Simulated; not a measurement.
# How fast states decay through Sr2AgBrO2, part 2 of 3

Wanted: the relaxed cell of Sr2AgBrO2, its band edges and its decay constants. It is built by putting Ag for Cu, Sr for Ba in the Ba2CuBrO2 structure of space group R-3m, with the volume rescaled by atomic radii. The parent structure comes from the Materials Project.

PBEsol DFT, plane waves, PAW files (the session's first sound run).

So far. Step 2 (Cell and atoms at rest): The largest force component on a free atom ends at 0.0027 eV/Å.

The structure was built from a prototype and need not be the compound's stable phase.

## 3. The bulk crystal and its band edges

The energy window and the wavevectors of the next steps follow from the band edges, so these are searched first, off the mesh as well.

input.yaml reads:

```yaml
crystal:
  lattice:
    - [1.9918907688, 1.1500186716, 9.8429330129]
    - [-1.9918907688, 1.1500186716, 9.8429330129]
    - [0.0, -2.3000373431, 9.8429330129]
  atoms:
    - { symbol: Sr, position: [0.2565337409, 0.2565337409, 0.2565337409] }
    - { symbol: Sr, position: [0.7434662591, 0.7434662591, 0.7434662591] }
    - { symbol: Ag, position: [0.5, 0.5, 0.5] }
    - { symbol: Br, position: [0.0, 0.0, 0.0] }
    - { symbol: O, position: [0.5681888816, 0.5681888816, 0.5681888816] }
    - { symbol: O, position: [0.4318111184, 0.4318111184, 0.4318111184] }
kpoints:
  mp_grid: { grid: [6, 6, 6] }
  band_path: { path: [VBM, CBM], npoints: 30 }
scf:
  occupations: { method: fixed }
hamiltonian:
  xc: pbesol
output:
  eigenvalues: true
  write_potential: true
  write_density: true
  volumetric_format: npy
  elf: true
```

The run is started by

```sh
$ dft run input.yaml --threads 2 --pin off --max-ram 4096MiB --backend cpu --events-out ev --progress --plain --runs-dir out
```

Numbers of over 12 decimals in the logs are rounded to 6 here.

What it wrote:

```text
[...]
Crystal: 6 atoms, lattice volume = 135.284 Å³
Basis set: ecut = 420 eV, 2667 PW (Γ), FFT grids on a1−a2, a2, −a2+a3
Bands: 35, of which v1, the nominal top of the filled ones, is band 29 counted from 1 (28 counted from 0)
Symmetry: 12 space group operations
[...]
k-points: 32 of 216
[...]
SCF iter   1: F=—  HF=-18371.816429 eV  |F-HF|=—  |Δ(HF+E_count)|=         —  Δρ=9.32e-3  dr2=1.06e-1  ethr=1.77e-3  ⟨swp⟩=5.7  Hψ=4567  notcnv=0  defer=111
[...]
SCF iter   8: F=-18371.796199 eV  HF=-18371.796199 eV  |F-HF|=6.95e-9  |Δ(HF+E_count)|=   1.12e-7  Δρ=1.84e-6  dr2=6.82e-9  ethr=1.72e-10  ⟨swp⟩=12.8  Hψ=5070  notcnv=0
SCF 1 converged in 8 iterations: F = -18371.796199 eV  dr2 = 6.82e-9
[...]
NSCF: frozen V_eff on 32 k-points
[...]
SCF converged after 8 iterations
Free energy (F): -18371.796199 eV
[...]
Internal energy: -18371.796199 eV  (E = F + TS)
E sigma→0 (E₀):  -18371.796199 eV
Fermi energy:    6.143035 eV
[...]
--- Band table (eV; the first three rows and the last of 32) ---
  k-point 0: bands = [... 25 lower, 5.0163, 5.0163, 5.6589, 5.6589, 8.9849, 10.7815, 11.4425, 12.0969, ... 2 higher]
  k-point 1: bands = [... 25 lower, 4.7186, 4.9472, 5.7437, 5.7727, 9.3635, 11.2939, 11.6266, 11.9250, ... 2 higher]
  k-point 2: bands = [... 25 lower, 4.9847, 5.2880, 5.8601, 6.0149, 9.4996, 11.2823, 11.4656, 12.1117, ... 2 higher]
  k-point 31: bands = [... 25 lower, 4.6051, 4.6051, 5.7927, 5.7927, 9.6756, 9.9786, 10.9094, 12.6718, ... 2 higher]
```

The job ended after 16 s (2 threads of Arm Neoverse V2, shared host; peak memory 0.43 GiB).

Reading the cycles: dr2 is the Hartree energy of the density residual (eV), the measure of convergence; HF is the Harris–Foulkes estimate of the energy, which meets the free energy F at convergence.

This step gave:

| Quantity | Value |
| --- | --- |
| Fermi energy | 6.143 eV |
| gap on the k-mesh | 2.842 eV |
| gap on path | 2.842 eV, by band count; negative where bands overlap |
| direct gap on path | 3.027 eV |
| edge places on path | 0, 0.9168 1/A along the path |

The electronic bands at the labelled points (eV, zero at the Fermi level (highest filled level under fixed occupations); v1 is the highest filled band, c1 the lowest empty one):

```
  point     v4     v3     v2     v1    c1    c2    c3    c4
    VBM  -1.07  -0.47  -0.11   0.00  3.03  4.98  5.44  5.57
halfway  -1.21  -1.21  -0.34  -0.25  3.40  5.27  5.45  5.84
    CBM  -1.13  -1.13  -0.48  -0.48  2.84  4.64  5.30  5.95
```

Valence density in the ac plane of the conventional cell at fractional y = 0.000, with atoms of Sr and Ag and Br and O within 0.2 Å of it. It is the smooth field of the valence electrons, not physical close to the nuclei.

Values in units of 1e0 e/Å³, 24 rows by 14 columns, each cell a mean:
```
0.7 0.8 0.7 0.4 0.2 0.1 0.0 0.0 0.1 0.1 0.3 0.5 0.8 0.7
0.1 0.1 0.1 0.1 0.1 0.1 0.2 0.2 0.2 0.1 0.1 0.1 0.1 0.1
0.0 0.0 0.0 0.0 0.1 0.1 0.2 0.2 0.2 0.1 0.1 0.0 0.0 0.0
0.0 0.0 0.0 0.1 0.1 0.1 0.2 0.2 0.2 0.1 0.1 0.0 0.0 0.0
0.0 0.0 0.0 0.1 0.1 0.1 0.2 0.2 0.1 0.1 0.1 0.0 0.0 0.0
1.5 1.4 0.9 0.4 0.2 0.1 0.1 0.2 0.1 0.1 0.2 0.6 1.1 1.5
1.7 1.8 1.3 0.5 0.2 0.1 0.1 0.1 0.1 0.1 0.2 0.8 1.6 1.8
0.1 0.1 0.1 0.1 0.1 0.2 0.2 0.2 0.2 0.2 0.1 0.1 0.1 0.1
0.0 0.0 0.0 0.1 0.1 0.2 0.2 0.2 0.2 0.1 0.1 0.0 0.0 0.0
0.9 0.6 0.3 0.1 0.1 0.1 0.2 0.2 0.2 0.1 0.1 0.2 0.4 0.8
4.5 3.1 1.2 0.4 0.2 0.1 0.1 0.1 0.1 0.1 0.2 0.6 1.9 3.9
9.0 6.1 2.5 0.6 0.2 0.1 0.0 0.0 0.1 0.1 0.3 1.2 3.8 7.6
6.4 4.3 1.8 0.5 0.2 0.1 0.0 0.0 0.0 0.1 0.2 0.9 2.7 5.4
4.9 3.3 1.3 0.4 0.2 0.1 0.1 0.1 0.1 0.1 0.2 0.7 2.0 4.2
0.4 0.3 0.2 0.1 0.1 0.1 0.2 0.2 0.1 0.1 0.1 0.1 0.2 0.4
0.0 0.0 0.0 0.1 0.1 0.2 0.2 0.3 0.2 0.2 0.1 0.1 0.0 0.0
0.1 0.1 0.1 0.1 0.1 0.2 0.2 0.2 0.2 0.1 0.1 0.1 0.1 0.1
1.9 2.1 1.5 0.6 0.2 0.1 0.1 0.1 0.1 0.1 0.3 1.0 1.9 2.0
1.2 1.0 0.6 0.3 0.1 0.1 0.1 0.1 0.1 0.1 0.2 0.4 0.8 1.1
0.0 0.0 0.0 0.1 0.1 0.1 0.2 0.2 0.2 0.1 0.1 0.0 0.0 0.0
0.0 0.0 0.0 0.1 0.1 0.1 0.2 0.2 0.1 0.1 0.1 0.0 0.0 0.0
0.0 0.0 0.0 0.1 0.1 0.2 0.2 0.2 0.2 0.1 0.1 0.0 0.0 0.0
0.1 0.1 0.1 0.1 0.1 0.1 0.2 0.2 0.1 0.1 0.1 0.1 0.1 0.1
0.7 0.8 0.8 0.5 0.2 0.1 0.0 0.0 0.1 0.1 0.3 0.7 0.9 0.7
```
Columns run along a (4.0 Å), rows up along c (29.5 Å), edges of the conventional cell, whose origin can differ from the input's. Atoms in or near the plane, at fractional coordinates: Sr at (0.00, 0.26), Sr at (0.00, 0.74), Ag at (0.00, 0.50), Br at (0.00, 0.00), O at (0.00, 0.57), O at (0.00, 0.43).

Electrostatic potential energy in the ac plane of the conventional cell at fractional y = 0.000, with atoms of Sr and Ag and Br and O within 0.2 Å of it. With pseudopotentials it is smooth inside the atoms' cores, unlike the true potential.

Values in eV, 24 rows by 14 columns, each cell a mean:
```
-29 -24 -11   4   8   9  10  10  10   9   7  -2 -18 -27
 10   9   9   8   7   6   4   4   5   6   8   9   9   9
 11  10  10  10   9   9   8   8   8   9  10  10  10  11
 11  11  11  11  10   9   8   8   8   9  10  11  11  11
  9   9  10  10  10   9   9   9   9  10  10  10  10   9
-31 -26 -14   1   7  10  11  11  11   9   5  -5 -20 -29
-41 -37 -24  -3   5   8  10  10   9   7   2 -11 -31 -39
  8   8   9   9   9   9   8   8   8   9   9   9   8   8
 11  11  11  10  10   9   8   7   8   9  10  11  11  11
  2   5   9   9   7   5   4   3   4   6   8  10   8   3
-32 -21  -2  10  10   8   7   7   7   9  10   7 -10 -26
-23 -19 -10   1   8  10  11  11  10  10   6  -4 -14 -21
-18 -14  -6   4   9  10  10  11  10  10   7   0  -9 -16
-35 -24  -3  10   9   7   6   5   6   8  10   7 -11 -30
  7   9  10   9   8   6   4   4   5   7   8  10  10   8
 11  11  11  10  10   9   8   7   8   9  10  11  11  11
  6   6   7   8   9   9   9   9   9   9   9   8   7   6
-48 -45 -31  -5   4   8  10  10   9   7   1 -15 -38 -47
-22 -18  -7   3   8  10  11  11  11   9   6  -1 -12 -20
 10  10  10  10  10   9   8   8   9   9  10  10  10  10
 11  11  11  11  10   9   8   8   9   9  10  11  11  11
 10  10  10  10   9   8   7   7   7   8   9  10  10  10
  9   9   9   8   7   6   5   4   5   7   8   9   9   9
-37 -33 -19   2   8  10  10  10  10   9   7  -6 -26 -36
```
Columns run along a (4.0 Å; values clipped at the 3rd and 97th percentile), rows up along c (29.5 Å), edges of the conventional cell, whose origin can differ from the input's. Atoms in or near the plane, at fractional coordinates: Sr at (0.00, 0.26), Sr at (0.00, 0.74), Ag at (0.00, 0.50), Br at (0.00, 0.00), O at (0.00, 0.57), O at (0.00, 0.43).

ELF in the ac plane of the conventional cell at fractional y = 0.000, with atoms of Sr and Ag and Br and O within 0.2 Å of it. It is the smooth field of the valence electrons, not physical close to the nuclei.

Ten even steps from '_' (0.02) to '@' (0.80), each cell a mean:
```
**%%@@%%**--____..==##@@@@##
::::..____........______..::
________............________
______....::::::::::....____
______....::::::::....______
####**--..::==++--..::++####
**%%%%**..__......__--##%%##
..__..::++##%%%%##**==..____
______::==++******++--..____
****==::__..----::....--++**
**%%%%**::____..__..==##%%##
**++==--::..____....::--++**
**++==--::..______..::--==++
##%%@@**::..........==%%@@%%
++==--..__..::--::____::==++
______--++**######**==::____
::....::==**####**++--......
++%%@@##::__......__==%%@@##
##**++::..::====--....==**##
______....::::::::::....____
______....::::::::......____
________............________
----::..____......____..::--
++##@@@@##==..__::++%%@@%%**
```
Columns run along a (4.0 Å), rows up along c (29.5 Å), edges of the conventional cell, whose origin can differ from the input's. Atoms in or near the plane, at fractional coordinates: Sr at (0.00, 0.26), Sr at (0.00, 0.74), Ag at (0.00, 0.50), Br at (0.00, 0.00), O at (0.00, 0.57), O at (0.00, 0.43).

The searched edges give 2.84 eV, as on the mesh.

## 4. Decaying states in the gap

This step: PBEsol DFT, plane waves, PAW files; complex bands by layer matching along the plane's normal.

The same crystal is laid in a cell whose first two vectors span the (001) plane (indices of the standard conventional cell, whose axes can be ordered otherwise than in the bulk input). At fixed energy and wavevector in the plane the solver finds all kz, real and complex. A few wavevectors are listed, (0, 0), (-0.5, 0) and (0.5, 0) (two of them one point) in units of the plane's reciprocal vectors; the slowest state needn't be among them.

input.yaml reads:

```yaml
crystal:
  lattice:
    - [3.983781538, 0.0, 0.0]
    - [1.991890769, 3.450056015, 0.0]
    - [1.991890769, 1.150018672, 9.842933013]
  atoms:
    - { symbol: Sr, position: [0.7434662591, 0.7434662591, 0.7696012227] }
    - { symbol: Sr, position: [0.2565337409, 0.2565337409, 0.2303987773] }
    - { symbol: Ag, position: [0.5, 0.5, 0.5] }
    - { symbol: Br, position: [0.0, 0.0, 0.0] }
    - { symbol: O, position: [0.4318111184, 0.4318111184, 0.7045666448] }
    - { symbol: O, position: [0.5681888816, 0.5681888816, 0.2954333552] }
kpoints:
  mp_grid: { grid: [8, 8, 8] }
scf:
  occupations: { method: fixed }
hamiltonian:
  xc: pbesol
output:
  eigenvalues: true
  transmission:
    leads: [[0, 0]]
    kpoints: [[0.0, 0.0], [-0.5, 0.0], [0.5, 0.0]]
    e_range: [-1.0, 3.84]
    de: 0.1
```

What it wrote:

```text
[...]
Crystal: 6 atoms, lattice volume = 135.284 Å³
Basis set: ecut = 420 eV, 2667 PW (Γ)
Bands: 35, of which v1, the nominal top of the filled ones, is band 29 counted from 1 (28 counted from 0)
Symmetry: 12 space group operations
[...]
k-points: 65 of 512
[...]
SCF iter   1: F=—  HF=-18371.816723 eV  |F-HF|=—  |Δ(HF+E_count)|=         —  Δρ=9.31e-3  dr2=1.06e-1  ethr=1.77e-3  ⟨swp⟩=5.8  Hψ=9231  notcnv=0  defer=234
[...]
SCF iter   8: F=-18371.796428 eV  HF=-18371.796428 eV  |F-HF|=6.53e-9  |Δ(HF+E_count)|=   1.08e-7  Δρ=1.85e-6  dr2=6.68e-9  ethr=1.72e-10  ⟨swp⟩=12.8  Hψ=10412  notcnv=0
SCF 1 converged in 8 iterations: F = -18371.796428 eV  dr2 = 6.68e-9
[...]
transmission: 18 of 54 steps passed
transmission: 36 of 54 steps passed
transmission: 54 of 54 steps passed
SCF converged after 8 iterations
Free energy (F): -18371.796428 eV
[...]
Internal energy: -18371.796428 eV  (E = F + TS)
E sigma→0 (E₀):  -18371.796428 eV
Fermi energy:    6.143005 eV
[...]
--- Band table (eV; the first three rows and the last of 65) ---
  k-point 0: bands = [... 25 lower, 5.0162, 5.0162, 5.6589, 5.6589, 8.9848, 10.7815, 11.4425, 12.0969, ... 2 higher]
  k-point 1: bands = [... 25 lower, 4.9716, 4.9716, 5.6831, 5.6831, 9.0443, 10.7428, 11.2379, 12.3135, ... 2 higher]
  k-point 2: bands = [... 25 lower, 4.8611, 4.8611, 5.7336, 5.7336, 9.2132, 10.5593, 11.0052, 12.5993, ... 2 higher]
  k-point 64: bands = [... 25 lower, 4.9103, 5.8404, 6.0357, 6.0846, 9.8362, 10.5906, 11.3789, 12.0118, ... 2 higher]
--- Transmission ---
  basis      : 121 plane waves across, 18 finite elements along
  points     : 3, as listed
  energies   : 49 from -1.000000 to 3.800000 eV about the Fermi level, 0.100000 eV apart; the leads are filled to 1.420907 eV, and channels, transmission and decay are at 1.400000 eV
  crystal 0  : Br1Sr2O2Ag1, at the sites [0, 0], period 9.8429 Å: whole cells are its period
    offset         : up to 0.0000 Å between an atom of the period and one for which it stands
    channels       : 0.000000e0 a spin
    conductance    : none, the energies end too early or step too widely for 300 K: set another output.transmission.e_range or a lower de, or, where they end at an eighth of basis.ecutwfc, a higher one
    slowest decay  : 0.3241 /Å at (0.0000, 0.0000)
```

It took 33 s on 2 threads; peak memory 0.51 GiB.

This step gave:

| Quantity | Value |
| --- | --- |
| free energy | -18371.7964 eV |
| level to which the leads are filled | 1.421 eV from the Fermi level |
| decay constant at the filling level, zone centre | 0.3241 Å⁻¹ |
| decay constant at the filling level, slowest listed point | 0.3241 Å⁻¹ |

K parallel (0, 0); values up to 1.5 1/Å, a degenerate pair printed once or twice; energies at which all values exceed this have no row. Im kz of the slowest decaying states against energy, zero at the highest filled level on the SCF mesh:

```
energy (eV)  decay 1 (Å⁻¹)  decay 2 (Å⁻¹)  decay 3 (Å⁻¹)  decay 4 (Å⁻¹)
      -1.00          0.120          0.251          0.765           1.10
      -0.80          0.158          0.281          0.773           1.10
      -0.50         0.0585          0.312          0.779           1.10
      -0.30          0.135          0.326          0.781           1.08
       0.00          0.315          0.341          0.782           1.06
       0.20          0.347          0.377          0.782           1.04
       0.40          0.350          0.423          0.780           1.02
       0.70          0.350          0.476          0.777          0.989
       0.90          0.346          0.505          0.775          0.969
       1.20          0.335          0.539          0.771          0.938
       1.40          0.324          0.559          0.767          0.917
       1.60          0.310          0.575          0.764          0.895
       1.90          0.281          0.595          0.759          0.861
       2.10          0.256          0.607          0.755          0.837
       2.40          0.205          0.620          0.749          0.800
       2.60          0.155          0.627          0.745          0.774
       2.80         0.0659          0.633          0.741          0.747
       3.10          0.639          0.705          0.734          0.936
       3.30          0.641          0.674          0.729          0.923
       3.60         0.0286          0.624          0.641          0.722
       3.80         0.0214          0.586          0.639          0.716
```

K parallel (-0.5, 0); values up to 1.5 1/Å, a degenerate pair printed once or twice; energies at which all values exceed this have no row. The Im kz of the slowest decaying states by energy, zero at the highest filled level on the SCF mesh:

```
energy (eV)  decay 1 (Å⁻¹)  decay 2 (Å⁻¹)  decay 3 (Å⁻¹)  decay 4 (Å⁻¹)
    -1.0000          0.232          0.239          0.266          0.819
    -0.8000          0.221          0.285          0.394          0.817
    -0.5000          0.268          0.464          0.816           1.23
    -0.3000          0.200          0.280          0.468          0.822
     0.0000         0.0602          0.218          0.443          0.898
     0.2000          0.315          0.534          0.538          0.872
     0.5000          0.389          0.629          0.630          0.684
     0.7000          0.421          0.579          0.644          0.751
     1.0000          0.456          0.543          0.641          0.831
     1.2000          0.471          0.528          0.631          0.875
     1.5000          0.485          0.511          0.613          0.929
     1.7000          0.486          0.501          0.602          0.939
     2.0000          0.472          0.488          0.589          0.906
     2.2000          0.451          0.479          0.584          0.883
     2.5000          0.398          0.465          0.581          0.850
     2.7000          0.342          0.456          0.579          0.829
     3.0000          0.129          0.442          0.577          0.797
     3.2000          0.205          0.434          0.575          0.776
     3.5000          0.286          0.425          0.570          0.743
     3.7000          0.294          0.420          0.565          0.721
```

K parallel (0.5, 0); values up to 1.5 1/Å, a degenerate pair printed once or twice; energies at which all values exceed this have no row. Table of Im kz of the slowest decaying states by energy, zero at the highest filled level on the SCF mesh:

```
energy (eV)  decay 1 (Å⁻¹)  decay 2 (Å⁻¹)  decay 3 (Å⁻¹)  decay 4 (Å⁻¹)
      -1.00          0.232          0.239          0.266          0.819
      -0.80          0.221          0.285          0.394          0.817
      -0.50          0.268          0.464          0.816           1.23
      -0.30          0.200          0.280          0.468          0.822
       0.00         0.0602          0.218          0.443          0.898
       0.20          0.315          0.534          0.538          0.872
       0.40          0.369          0.609          0.644          0.675
       0.70          0.421          0.579          0.644          0.751
       0.90          0.446          0.552          0.644          0.806
       1.20          0.471          0.528          0.631          0.875
       1.40          0.482          0.516          0.619          0.912
       1.60          0.486          0.506          0.607          0.940
       1.90          0.479          0.492          0.592          0.917
       2.10          0.463          0.483          0.586          0.895
       2.40          0.419          0.469          0.582          0.861
       2.60          0.373          0.460          0.580          0.839
       2.80          0.302          0.451          0.579          0.818
       3.10         0.0675          0.438          0.576          0.786
       3.30          0.249          0.431          0.573          0.765
       3.60          0.292          0.423          0.568          0.732
       3.80          0.293          0.419          0.563          0.710
```

At the listed wavevectors the last open channel is at -0.40 eV and the next at +2.90 eV on the grid, wider than the gap, since narrow bands can fall between grid energies. At +1.40 eV, the grid energy nearest the filling level (the middle of the gap on the SCF mesh), the slowest state at the listed wavevectors decays with κ = 0.324 Å⁻¹, its amplitude falling by e over 3.1 Å. Through 1 nm of this crystal that state's transmission falls by exp(−2 × 0.324 Å⁻¹ × 10 Å) = 0.0015.

(Part 2 of 3 ends here.)

[Logs are printed without paths, hosts, clocks, repeated set-up lines and the standing remarks that a program may print on its own settings, such as how far it seeks lower states.]

[Hosts, paths, dates, database ids (printed as entryN), source tags and the programs' standing remarks are cut or masked in the printed files.]
